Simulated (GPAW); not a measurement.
# Core-hole calculation of the V K edge in VF3 (P-1), part 2 of 4

What does one-electron theory with a core hole give for the V K edge of VF3 (P-1)?

GPAW 26.7.0; X-ray absorption from dipole matrix elements to empty bands, plane-wave PAW LDA+U.

So far. Step 2 (Ground state of the crystal): The mesh shows a gap of 2.48 eV, so the hole is first treated in a charged cell, without the excited electron. Step 3 (Spectrum without a core hole, V atom 1): Main maxima below 30 eV (height): 3.6 eV (0.15), 9.7 eV (0.95), 15.6 eV (2.56) and 19.8 eV (2.11). A K edge sees empty p states. The first eV above the zero hold little dipole weight, as the lowest empty bands are of d character; the main edge, of 4p character, rises through 0.6 near 9 eV above the zero.

**4. Spectrum without a core hole, V atom 2**

Without a hole the spectrum is the empty density of states of the right symmetry on the absorber, weighted by matrix elements. It needs only the small cell and serves as the baseline. The data set with a hole of occupation 0 only carries the core orbital.

The absorber has 2 F at 1.92 Å, 2 F at 1.93 Å and 2 F at 1.97 Å (octahedral, site symmetry -1).

Contents of xas.py:

```python
import numpy as np
from ase import Atoms
from ase.parallel import parprint, paropen
from gpaw import GPAW, PW, FermiDirac, Mixer, MixerDif, setup_paths
from gpaw.test import gen
setup_paths.insert(0, '.')
gen('V', name='nch1s', xcname='LDA', corehole=(1, 0, 0), write_xml=True)
from gpaw.mpi import world
world.barrier()

atoms = Atoms('V2F6',
    cell=[[5.05196415, 0, 0],
     [2.49215489, 4.40223015, 0],
     [2.48160734, 1.44123322, 4.45865183]],
    scaled_positions=[[0, 0, 0],
     [0.5, 0.5, 0.5],
     [0.62602436, 0.25797291, 0.24616505],
     [0.13106981, 0.37018623, 0.74883404],
     [0.24182503, 0.87561822, 0.25276351],
     [0.37397564, 0.74202709, 0.75383495],
     [0.86893019, 0.62981377, 0.25116596],
     [0.75817497, 0.12438178, 0.74723649]],
    magmoms=[2.0, -2.0, 0.0, 0.0, 0.0, 0.0, 0.0, 0.0],
    pbc=True)
atoms.calc = calc = GPAW(legacy_gpaw=True, mode=PW(500, force_complex_dtype=True), xc='LDA', setups={'V': ':d,3', 1: 'nch1s:d,3'},
    kpts={'size': (4, 3, 3), 'gamma': True}, occupations=FermiDirac(0.02),
    charge=0, mixer=MixerDif(0.05, 8, 50), maxiter=150,
    convergence={'density': 0.0001, 'eigenstates': 1e-6}, txt='scf.txt')
energy = atoms.get_potential_energy() + calc.get_reference_energy()
ef = calc.get_fermi_level()
out = dict(energy=energy, fermi=ef, forces=atoms.get_forces().tolist(), magmoms=atoms.get_magnetic_moments().tolist())
parprint(f'all-electron energy {energy:.4f} eV, Fermi level {ef:.4f} eV')
ev = np.array([[calc.get_eigenvalues(k, s) for k in range(len(calc.get_ibz_k_points()))] for s in range(calc.get_number_of_spins())])
out['homo'], out['lumo'], out['counts'] = ev[ev < ef].max(), ev[ev > ef].min(), sorted(set((ev < ef).sum((0, 2)).tolist()))
out['filled'] = (ev[:, 0] < ef).sum(1).tolist()

from ase.units import Ha
from gpaw.xas import dipole_matrix_elements
nb = int(calc.get_number_of_electrons() / 2) + 72
top, nb = nb, nb + 8 + nb // 12
nscf = calc.fixed_density(kpts={'size': (3, 3, 3), 'gamma': True}, nbands=nb,
    convergence={'bands': top, 'eigenstates': 5e-3}, maxiter=60, txt='nscf.txt')
cell = atoms.cell.array
ops = [cell.T @ U.T @ np.linalg.inv(cell.T) for U in nscf.wfs.kd.symmetry.op_scc]
filled = [34, 34]  # bands filled in the ground state, by spin
E = np.arange(-25, 34, 0.1)
fwhm = np.interp(E, [4, 25], [1.01, 3.5])
Y, X, zero, highest = 0, 0, 1e9, 1e9
for spin in range(nscf.get_number_of_spins()):
    wfs = nscf.wfs
    mine = wfs.bd.get_slice()  # this rank's bands
    A = dipole_matrix_elements(wfs.setups[1])
    eps = np.zeros((wfs.kd.nibzkpts, nb))
    d = np.zeros((3, A.shape[1], wfs.kd.nibzkpts, nb), complex)
    for kpt in wfs.kpt_u:
        if kpt.s == spin and 1 in kpt.P_ani:
            eps[kpt.k, mine] = kpt.eps_n * Ha
            d[:, :, kpt.k, mine] = (kpt.weight * wfs.nspins / 2) ** 0.5 * np.inner(A, kpt.P_ani[1])
    world.sum(eps)
    world.sum(d)
    T = np.einsum('amkn,bmkn->abkn', d, d.conj()).real
    T = sum(np.einsum('ai,ijkn,bj->abkn', R, T, R) for R in ops) / len(ops)
    empty = np.ones_like(eps, bool) & (np.arange(nb) >= filled[spin])
    zero, highest = min(zero, eps[empty].min()), min(highest, eps[:, top - 1].min())
    lines = [(eps, T, empty)] if spin == 0 else lines + [(eps, T, empty)]
for eps, T, empty in lines:
    f = np.einsum('aakn->akn', T).reshape(3, -1)
    x = eps.ravel() - zero
    w = np.interp(x, E, fwhm) / 2.35482
    g = np.exp(-0.5 * ((E[:, None] - x) / w) ** 2) / (w * (2 * np.pi) ** 0.5)
    Y = Y + (f * empty.ravel()) @ g.T
    X = X + (f * ~empty.ravel()) @ g.T
out.update(E=E.round(2).tolist(), xas=Y.tolist(), xes=X.tolist(), zero=zero, valid=highest - zero, nk=len(eps), nb=nb)
for i in range(0, len(E), 10):
    parprint(f'{E[i]:7.2f}', *(f'{v:10.3e}' for v in Y[:, i]))
import json
with paropen('out.json', 'w') as f:
    json.dump(out, f)
```

Launch:

```sh
> OMP_NUM_THREADS=1 mpirun -n 4 gpaw python xas.py
```

Numbers of over 12 decimals in the logs are rounded to 6 here.

The log of the run:

```text
Input parameters:
  convergence: {density: 0.0001,
                eigenstates: 1e-06}
  kpts: {gamma: True,
         size: (4, 3, 3)}
  maxiter: 150
  mixer: {backend: pulay,
          beta: 0.05,
          method: difference,
          nmaxold: 8,
          weight: 50}
  mode: {ecut: 500.0,
         force_complex_dtype: True,
         name: pw}
  occupations: {fixmagmom: False,
                name: fermi-dirac,
[...]
3s:      -2.565793    -2.566150
3p:      -1.615533    -1.616425
3d:      -0.197746    -0.198316
*f:                    0.067119
-------------------------------
all-electron energy -67780.9761 eV, Fermi level 2.8697 eV
 -25.00 1.229e-253 4.694e-254 2.310e-254
 -24.00 6.875e-244 2.664e-244 1.313e-244
 -23.00 2.446e-234 9.630e-235 4.775e-235
 -22.00 5.533e-225 2.219e-225 1.112e-225
[...]
32.00  1.455e-06  1.537e-06  1.845e-06
  33.00  1.677e-06  1.761e-06  1.906e-06
[key lines of the parts left out:]
Converged after 108 iterations.
Dipole moment: (-0.000000, -0.000000, -0.000000) |e|*Ang
Free energy:    -52.019679
Fermi level: 2.86971
```

Wall time 3 min (4 MPI ranks of Intel Xeon Platinum 8375C at 2.90GHz (Ice Lake), shared host); peak memory 0.4 GiB; 12 min of CPU time.

The V K spectrum, V atom 2, no core hole (energy from the lowest empty level; intensity scaled to a mean of 1 over the first 20 eV; polarised curves are means over the symmetry-equivalent atoms):

```tsv
E (eV)	isotropic	ε ∥ x	ε ∥ y	ε ∥ z
-2.0	0.00	0.00	0.00	0.00
-1.0	0.00	0.00	0.00	0.00
0.0	0.01	0.01	0.01	0.01
1.0	0.02	0.02	0.02	0.02
2.0	0.12	0.14	0.13	0.10
3.0	0.09	0.10	0.10	0.07
4.0	0.10	0.11	0.10	0.09
5.0	0.07	0.07	0.08	0.07
6.0	0.13	0.10	0.12	0.16
7.0	0.35	0.31	0.32	0.41
8.0	0.40	0.38	0.36	0.45
9.0	0.80	0.72	0.71	0.96
10.0	0.93	0.91	0.94	0.93
11.0	0.87	1.00	1.00	0.61
12.0	1.11	1.26	1.21	0.87
13.0	1.45	1.50	1.55	1.29
14.0	1.83	1.73	1.86	1.91
15.0	2.42	2.15	2.23	2.88
16.0	2.47	2.21	2.15	3.06
17.0	1.99	1.82	1.69	2.47
18.0	1.79	1.75	1.64	1.99
19.0	1.99	2.17	2.13	1.68
20.0	2.10	2.47	2.47	1.37
21.0	1.86	2.20	2.22	1.16
22.0	1.52	1.67	1.69	1.19
23.0	1.34	1.32	1.34	1.35
24.0	1.24	1.18	1.18	1.38
25.0	1.14	1.10	1.07	1.26
26.0	1.08	1.06	1.02	1.17
27.0	1.04	1.02	0.99	1.11
28.0	0.98	0.96	0.95	1.04
29.0	0.97	0.94	0.93	1.05
30.0	1.17	1.08	1.10	1.32
31.0	1.59	1.43	1.49	1.86
32.0	2.05	1.85	1.95	2.34
```

Main maxima below 30 eV (height): 3.5 eV (0.15), 9.7 eV (0.95), 15.6 eV (2.56) and 19.8 eV (2.11). 

The same matrix elements for filled bands give the V K emission of V atom 2 (ground-state approximation; energy from the lowest empty level, largest value 1):

```tsv
E (eV)	emission
-24.00	0.59
-23.25	0.04
-22.50	0.00
-21.75	0.00
-21.00	0.00
-20.25	0.00
-19.50	0.00
-18.75	0.00
-18.00	0.00
-17.25	0.00
-16.50	0.00
-15.75	0.00
-15.00	0.00
-14.25	0.00
-13.50	0.00
-12.75	0.00
-12.00	0.00
-11.25	0.00
-10.50	0.00
-9.75	0.00
-9.00	0.05
-8.25	0.43
-7.50	0.98
-6.75	0.52
-6.00	0.20
-5.25	0.12
-4.50	0.01
-3.75	0.00
-3.00	0.01
-2.25	0.01
-1.50	0.00
-0.75	0.00
0.00	0.00
0.75	0.00
1.50	0.00
2.25	0.00
3.00	0.00
```

Emission maxima: -24.4 eV (0.86) and -7.4 eV (1.00).

**5. Reference energy of the cell**

The photon energy needs a difference of total energies, so the cell and mesh of the coming hole run are first run without a hole.

Contents of scf.py:

```python
import numpy as np
from ase import Atoms
from ase.parallel import parprint, paropen
from gpaw import GPAW, PW, FermiDirac, Mixer, MixerDif, setup_paths
from gpaw.test import gen
setup_paths.insert(0, '.')
gen('V', name='nch1s', xcname='LDA', corehole=(1, 0, 0), write_xml=True)
from gpaw.mpi import world
world.barrier()

atoms = Atoms('V2F6',
    cell=[[5.05196415, 0, 0],
     [2.49215489, 4.40223015, 0],
     [2.48160734, 1.44123322, 4.45865183]],
    scaled_positions=[[0, 0, 0],
     [0.5, 0.5, 0.5],
     [0.62602436, 0.25797291, 0.24616505],
     [0.13106981, 0.37018623, 0.74883404],
     [0.24182503, 0.87561822, 0.25276351],
     [0.37397564, 0.74202709, 0.75383495],
     [0.86893019, 0.62981377, 0.25116596],
     [0.75817497, 0.12438178, 0.74723649]],
    magmoms=[2.0, -2.0, 0.0, 0.0, 0.0, 0.0, 0.0, 0.0],
    pbc=True)
atoms.calc = calc = GPAW(legacy_gpaw=True, mode=PW(500, force_complex_dtype=True), xc='LDA', setups={'V': ':d,3', 0: 'nch1s:d,3'},
    kpts={'size': (3, 3, 3), 'gamma': True}, occupations=FermiDirac(0.02),
    charge=0, mixer=MixerDif(0.05, 8, 50), maxiter=150,
    convergence={'density': 0.0001, 'eigenstates': 1e-6}, txt='scf.txt')
energy = atoms.get_potential_energy() + calc.get_reference_energy()
ef = calc.get_fermi_level()
out = dict(energy=energy, fermi=ef, forces=atoms.get_forces().tolist(), magmoms=atoms.get_magnetic_moments().tolist())
parprint(f'all-electron energy {energy:.4f} eV, Fermi level {ef:.4f} eV')
ev = np.array([[calc.get_eigenvalues(k, s) for k in range(len(calc.get_ibz_k_points()))] for s in range(calc.get_number_of_spins())])
out['homo'], out['lumo'], out['counts'] = ev[ev < ef].max(), ev[ev > ef].min(), sorted(set((ev < ef).sum((0, 2)).tolist()))
out['filled'] = (ev[:, 0] < ef).sum(1).tolist()
import json
with paropen('out.json', 'w') as f:
    json.dump(out, f)
```

Launch:

```sh
> OMP_NUM_THREADS=1 mpirun -n 4 gpaw python scf.py
```

The log of the run:

```text
Input parameters:
  convergence: {density: 0.0001,
                eigenstates: 1e-06}
  kpts: {gamma: True,
         size: (3, 3, 3)}
  maxiter: 150
  mixer: {backend: pulay,
          beta: 0.05,
          method: difference,
          nmaxold: 8,
          weight: 50}
  mode: {ecut: 500.0,
         force_complex_dtype: True,
         name: pw}
  occupations: {fixmagmom: False,
                name: fermi-dirac,
                width: 0.02}
  setups: {0: nch1s:d,3,
           V: :d,3}

Initialize ...

[... PAW data sets ...]

Reference energy: -67728.956422  # eV

[...]
iter: 143   -52.012460c  -5.43  -3.78    -0.0000
[...]
iter: 149   -52.031204c  -5.88  -3.43    -0.0000
iter: 150   -52.049095c  -5.66  -3.52    -0.0000

Did not converge!

Here are some tips:

1) Make sure the geometry and spin-state is physically sound.
2) Use less aggressive density mixing.
3) Solve the eigenvalue problem more accurately at each scf-step.
4) Use a smoother distribution function for the occupation numbers.
5) Try adding more empty states.
6) Use enough k-points.
7) Don't let your structure optimization algorithm take too large steps.
8) Solve the Poisson equation more accurately.
9) Better initial guess for the wave functions.

See details here:

Errorcode: 42
```

Elapsed: 3.1 min, on 4 MPI ranks; peak memory 0.22 GiB.

No converged result was reached; the numbers in the log don't describe the system.

The iterations didn't settle within their limit, so this step gives no result.

[end of part 2 of 4]

[Banner, clock and machine lines of the logs are left out without a mark of their own.]

[Logs are printed without paths, hosts, clocks, repeated set-up lines and the standing remarks that a program may print on its own settings, such as how far it seeks lower states.]

[Hosts, paths, dates, database ids (printed as entryN), source tags and the programs' standing remarks are cut or masked in the printed files.]

[Lists of maxima count a maximum above −3 eV only where it reaches 4 % of the highest in the window and stands out from its surroundings by 2 % of it (1.5 % where it reaches 55 %); shoulders and weaker maxima are passed over, and of the rest the first, up to two pre-edge ones and the few strongest are named.]
